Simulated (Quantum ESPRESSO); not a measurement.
# Ag3SF (invented, antiperovskite type): band edges, effective masses and transport, part 5 of 7

Aim: where do the bands of Ag3SF (invented, antiperovskite type) have their extrema, how heavy are electrons and holes, and what Seebeck coefficient follows?

Quantum ESPRESSO 7.5; DFT PBEsol, scalar-relativistic, plane waves, GBRV ultrasoft pseudopotentials.

So far, gap on the ground-state mesh (eV): step 3 (relaxing the structure) 1.63. The relaxed cell has a = 4.643 Å (conventional setting).

## 6. Bands along a path

Eigenvalues along a path through the zone show the dispersion between the points of the mesh.

A path through the symmetry points, for the eye.

File bands.in:

```
&control
  verbosity = 'high'
   calculation = 'bands'
   prefix = 'x'
   outdir = './tmp'
   pseudo_dir = './pseudo'
/
&system
  nbnd = 46
   ibrav = 0
   nat = 5
   ntyp = 3
   ecutwfc = 45.0
   ecutrho = 270.0
   occupations = 'smearing'
   smearing = 'mv'
   degauss = 0.02
/
&electrons
  diago_full_acc = .true.
  diago_thr_init = 1.0d-9
   conv_thr = 1.0d-12
   mixing_beta = 0.7
   electron_maxstep = 100
/
ATOMIC_SPECIES
 F      18.9984  F.upf
 S      32.0600  S.upf
 Ag    107.8682  Ag.upf
CELL_PARAMETERS angstrom
     4.643419268    0.000000000    0.000000000
     0.000000000    4.643419268    0.000000000
     0.000000000    0.000000000    4.643419268
ATOMIC_POSITIONS crystal
 F      0.000000000   0.000000000   0.000000000
 S      0.500000000   0.500000000   0.500000000
 Ag     0.500000000   0.500000000   0.000000000
 Ag     0.500000000   0.000000000   0.500000000
 Ag     0.000000000   0.500000000   0.500000000
K_POINTS crystal
 50
   0.000000000  0.000000000  0.000000000 1
   0.000000000  0.062500000  0.000000000 1
   0.000000000  0.125000000  0.000000000 1
   0.000000000  0.187500000  0.000000000 1
   0.000000000  0.250000000  0.000000000 1
   0.000000000  0.312500000  0.000000000 1
   0.000000000  0.375000000  0.000000000 1
   0.000000000  0.437500000  0.000000000 1
      [... 42 more points cut here ...]
```

On the command line:

```console
> OMP_NUM_THREADS=1 mpirun -n 4 pw.x -nk 4 -in bands.in > bands.out
```

Output:

```text
[banner, memory and clock lines left out]
Program PWSCF v.7.5

     Atomic positions and unit cell read from directory:
     ./tmp/x.save/

     Message from routine setup:
     using ibrav=0 with symmetry is DISCOURAGED, use correct ibrav instead

     G-vector sticks info

     bravais-lattice index     =            0
     lattice parameter (alat)  =       8.7748  a.u.
     unit-cell volume          =     675.6321 (a.u.)^3
     number of atoms/cell      =            5
     number of atomic types    =            3
     number of electrons       =        70.00
     number of Kohn-Sham states=           46
     kinetic-energy cutoff     =      45.0000  Ry
     charge density cutoff     =     270.0000  Ry
     Exchange-correlation= SLA  PW   PSX  PSC
                           (   1   4  10   8   0   0   0)

     celldm(1)=   8.774791  celldm(2)=   0.000000  celldm(3)=   0.000000
     celldm(4)=   0.000000  celldm(5)=   0.000000  celldm(6)=   0.000000

     crystal axes: (cart. coord. in units of alat)
               a(1) = (   1.000000   0.000000   0.000000 )
               a(2) = (   0.000000   1.000000   0.000000 )
               a(3) = (   0.000000   0.000000   1.000000 )

     reciprocal axes: (cart. coord. in units 2 pi/alat)
               b(1) = (  1.000000  0.000000  0.000000 )
               b(2) = (  0.000000  1.000000  0.000000 )
               b(3) = (  0.000000  0.000000  1.000000 )

     PseudoPot. # 1 for F  read from file:
     ./pseudo/F.upf
     Pseudo is Ultrasoft, Zval =  7.0
     Using radial grid of  799 points,  4 beta functions with:
                l(1) =   0
                l(2) =   0
                l(3) =   1
                l(4) =   1
     Q(r) pseudized with  8 coefficients,  rinner =    0.950   0.950   0.950

     PseudoPot. # 2 for S  read from file:
     ./pseudo/S.upf
     Pseudo is Ultrasoft + core correction, Zval =  6.0
     Using radial grid of  907 points,  6 beta functions with:
                l(1) =   0
                l(2) =   0
                l(3) =   1
                l(4) =   1
                l(5) =   2
                l(6) =   2
     Q(r) pseudized with  8 coefficients,  rinner =    1.300   1.300   1.300
                                                       1.300   1.300

     PseudoPot. # 3 for Ag read from file:
     ./pseudo/Ag.upf
     Pseudo is Ultrasoft + core correction, Zval = 19.0
     Using radial grid of  887 points,  6 beta functions with:
                l(1) =   0
                l(2) =   0
                l(3) =   1
                l(4) =   1
                l(5) =   2
                l(6) =   2
     Q(r) pseudized with  6 coefficients,  rinner =    1.300   1.300   1.300
                                                       1.300   1.300

     atomic species   valence    mass     pseudopotential
     F                 7.00    18.99840     F ( 1.00)
     S                 6.00    32.06000     S ( 1.00)
     Ag               19.00   107.86820     Ag( 1.00)

     48 Sym. Ops., with inversion, found

   Cartesian axes

     site n.     atom                  positions (alat units)
         1        F      tau(   1) = (   0.0000000   0.0000000   0.0000000  )
         2        S      tau(   2) = (   0.5000000   0.5000000   0.5000000  )
         3        Ag     tau(   3) = (   0.5000000   0.5000000   0.0000000  )
         4        Ag     tau(   4) = (   0.5000000   0.0000000   0.5000000  )
         5        Ag     tau(   5) = (   0.0000000   0.5000000   0.5000000  )

   Crystallographic axes

     site n.     atom                  positions (cryst. coord.)
         1        F      tau(   1) = (  0.0000000  0.0000000  0.0000000  )
         2        S      tau(   2) = (  0.5000000  0.5000000  0.5000000  )
         3        Ag     tau(   3) = (  0.5000000  0.5000000  0.0000000  )
         4        Ag     tau(   4) = (  0.5000000  0.0000000  0.5000000  )
         5        Ag     tau(   5) = (  0.0000000  0.5000000  0.5000000  )

     number of k points=    50  Marzari-Vanderbilt smearing, width (Ry)=  0.0200
                       cart. coord. in units 2pi/alat
        k(    1) = (   0.0000000   0.0000000   0.0000000), wk =   0.0400000
        k(    2) = (   0.0000000   0.0625000   0.0000000), wk =   0.0400000
        k(    3) = (   0.0000000   0.1250000   0.0000000), wk =   0.0400000
        k(    4) = (   0.0000000   0.1875000   0.0000000), wk =   0.0400000
        k(    5) = (   0.0000000   0.2500000   0.0000000), wk =   0.0400000
        k(    6) = (   0.0000000   0.3125000   0.0000000), wk =   0.0400000
        [...]

                       cryst. coord.
        k(    1) = (   0.0000000   0.0000000   0.0000000), wk =   0.0400000
        k(    2) = (   0.0000000   0.0625000   0.0000000), wk =   0.0400000
        k(    3) = (   0.0000000   0.1250000   0.0000000), wk =   0.0400000
        k(    4) = (   0.0000000   0.1875000   0.0000000), wk =   0.0400000
        k(    5) = (   0.0000000   0.2500000   0.0000000), wk =   0.0400000
        k(    6) = (   0.0000000   0.3125000   0.0000000), wk =   0.0400000
        [...]

     Dense  grid:    50685 G-vectors     FFT dimensions: (  45,  45,  45)

     Smooth grid:    27609 G-vectors     FFT dimensions: (  40,  40,  40)

     Dynamical RAM for                 wfc:       2.42 MB

     Dynamical RAM for     wfc (w. buffer):       2.42 MB

     Dynamical RAM for           str. fact:       2.32 MB

     Dynamical RAM for           local pot:       0.00 MB

     Dynamical RAM for          nlocal pot:       4.20 MB

     Dynamical RAM for                qrad:       3.96 MB

     Dynamical RAM for          rho,v,vnew:       4.41 MB

     Dynamical RAM for           G-vectors:       3.11 MB

     Dynamical RAM for          h,s,v(r/c):       0.39 MB

     Dynamical RAM for          <psi|beta>:       0.06 MB

     Dynamical RAM for                 psi:       4.83 MB

     Dynamical RAM for                hpsi:       4.83 MB

     Dynamical RAM for                spsi:       4.83 MB

     Dynamical RAM for      wfcinit/wfcrot:       4.88 MB

     Dynamical RAM for           addusdens:      37.12 MB

     The potential is recalculated from file :
     ./tmp/x.save/charge-density

     Starting wfcs are   47 randomized atomic wfcs

     Band Structure Calculation
     Davidson diagonalization with overlap

     Computing kpt #:     1  of    13 on this pool

     Computing kpt #:     2  of    13 on this pool

     Computing kpt #:     3  of    13 on this pool

     Computing kpt #:     4  of    13 on this pool

     Computing kpt #:     5  of    13 on this pool

     Computing kpt #:     6  of    13 on this pool

     Computing kpt #:     7  of    13 on this pool

     Computing kpt #:     8  of    13 on this pool

     Computing kpt #:     9  of    13 on this pool

     Computing kpt #:    10  of    13 on this pool

     Computing kpt #:    11  of    13 on this pool

     Computing kpt #:    12  of    13 on this pool

     Computing kpt #:    13  of    13 on this pool

     ethr =  1.00E-09,  avg # of iterations = 31.0

     End of band structure calculation

          k = 0.0000 0.0000 0.0000 (  3407 PWs)   bands (ev):

   -82.5468 -82.5443 -82.5443 -46.2637 -46.2637 -46.2637 -45.9789 -45.9789
   -45.9789 -45.9766 -45.9766 -45.9766 -10.9273  -6.2963   3.8470   3.8470
     3.8470   4.3383   4.3383   4.3383   4.5146   4.5146   4.7661   4.7661
     5.0517   5.4166   5.4166   5.4166   5.6761   5.6761   5.6761   5.8580
     7.3088   7.3088   7.3088   9.7714  11.8813  11.8813  15.9186  15.9186
    15.9186  18.1026  18.1026  18.1026  19.5420  19.5420

          k = 0.0000 0.0625 0.0000 (  3419 PWs)   bands (ev):

   -82.5468 -82.5443 -82.5443 -46.2637 -46.2637 -46.2637 -45.9790 -45.9790
   -45.9790 -45.9766 -45.9766 -45.9766 -10.9271  -6.2842   3.8079   3.8079
     3.8491   3.9100   4.3583   4.3583   4.5152   4.7667   4.7763   4.8656
     5.0816   5.4140   5.4155   5.4155   5.6761   5.7064   5.7064   5.8504
     7.3096   7.3149   7.3149   9.8387  11.8906  11.8982  15.9043  15.9043
    15.9181  17.9118  17.9118  17.9198  19.5448  19.7749

          k = 0.0000 0.1250 0.0000 (  3451 PWs)   bands (ev):

   -82.5467 -82.5444 -82.5443 -46.2639 -46.2637 -46.2637 -45.9793 -45.9790
   -45.9790 -45.9768 -45.9768 -45.9768 -10.9266  -6.2495   3.3853   3.7139
     3.7139   3.8551   4.3990   4.3990   4.5167   4.7655   4.8061   5.0191
     5.3205   5.4068   5.4101   5.4101   5.6761   5.7940   5.7940   5.8277
     7.3118   7.3322   7.3322  10.0171  11.9180  11.9642  15.8577  15.8577
    15.9253  17.4915  17.5389  17.5389  19.5528  20.2790

          k = 0.0000 0.1875 0.0000 (  3451 PWs)   bands (ev):

   -82.5466 -82.5445 -82.5443 -46.2639 -46.2637 -46.2637 -45.9794 -45.9789
   -45.9789 -45.9769 -45.9769 -45.9768 -10.9258  -6.1962   2.8740   3.6010
     3.6010   3.8643   4.4363   4.4363   4.5188   4.7566   4.8537   5.0621
     5.3959   5.3993   5.3993   5.5988   5.6762   5.7910   5.9265   5.9265
     7.3144   7.3573   7.3573  10.2372  11.9620  12.1207  15.7691  15.7691
    15.9645  16.9875  17.1749  17.1749  19.5654  20.8745

     [... levels at further points cut ...]
          k = 0.5000 0.5000 0.0000 (  3468 PWs)   bands (ev):

   -82.5451 -82.5451 -82.5451 -46.2760 -46.2634 -46.2517 -45.9877 -45.9783
   -45.9783 -45.9783 -45.9783 -45.9689 -10.9196  -5.5651   1.2052   1.2052
     2.7434   4.6195   4.6195   4.7329   4.7329   4.9268   5.1211   5.1216
     5.1650   5.1650   5.2702   5.3113   5.5886   6.6087   6.6087   7.2747
     7.5786   8.1450   8.1450  10.5768  10.7452  14.5998  14.5998  14.9010
    14.9010  17.3552  17.6927  18.5022  18.5022  19.9357

     XML data file, pseudopotentials, collected wavefunctions
```

Elapsed: 24 s, on 4 MPI ranks of Arm Neoverse V1, shared host; peak memory 0.09 GiB.

The electronic bands at the labelled points (eV, zero at the Fermi or highest occupied level of the dense run; v1 is the highest filled band, c1 the lowest empty one):

| point | v4 | v3 | v2 | v1 | c1 | c2 | c3 | c4 |
| --- | --- | --- | --- | --- | --- | --- | --- | --- |
| Γ | -3.39 | -1.94 | -1.94 | -1.94 | 0.52 | 2.63 | 2.63 | 6.67 |
| halfway | -3.17 | -1.94 | -1.87 | -1.87 | 1.16 | 2.77 | 3.15 | 6.38 |
| X | -2.77 | -1.94 | -1.80 | -1.80 | 1.29 | 2.95 | 4.21 | 5.88 |
| halfway | -2.34 | -1.74 | -1.60 | -1.37 | 1.67 | 2.82 | 3.62 | 5.07 |
| M | -1.98 | -1.67 | -1.11 | -1.11 | 1.32 | 1.49 | 5.35 | 5.35 |
| halfway | -2.69 | -1.80 | -1.75 | -1.60 | 1.69 | 3.05 | 3.44 | 4.51 |
| Γ | -3.39 | -1.94 | -1.94 | -1.94 | 0.52 | 2.63 | 2.63 | 6.67 |
| halfway | -2.39 | -1.58 | -1.58 | -1.48 | 2.76 | 3.47 | 3.47 | 4.06 |
| R | -2.35 | -1.14 | -1.14 | -1.14 | 2.22 | 2.22 | 2.22 | 6.71 |
| halfway | -1.99 | -1.62 | -1.34 | -1.29 | 2.96 | 3.04 | 3.25 | 3.75 |
| X | -2.77 | -1.94 | -1.80 | -1.80 | 1.29 | 2.95 | 4.21 | 5.88 |
| jump to R | -2.35 | -1.14 | -1.14 | -1.14 | 2.22 | 2.22 | 2.22 | 6.71 |
| halfway | -2.02 | -1.44 | -1.13 | -1.13 | 1.79 | 3.26 | 3.38 | 3.38 |
| M | -1.98 | -1.67 | -1.11 | -1.11 | 1.32 | 1.49 | 5.35 | 5.35 |

On this path the gap is indirect, 1.63 eV, with the valence top at M and the conduction bottom at Γ. The least direct gap is 2.43 eV.

[end of part 5 of 7]

[Launcher and loader lines and one remark on files are left out of these logs.]

[Logs are printed without paths, hosts, clocks, repeated set-up lines and the standing remarks that a program may print on its own settings, such as how far it seeks lower states.]

[Hosts, paths, dates, database ids (printed as entryN), source tags and the programs' standing remarks are cut or masked in the printed files.]
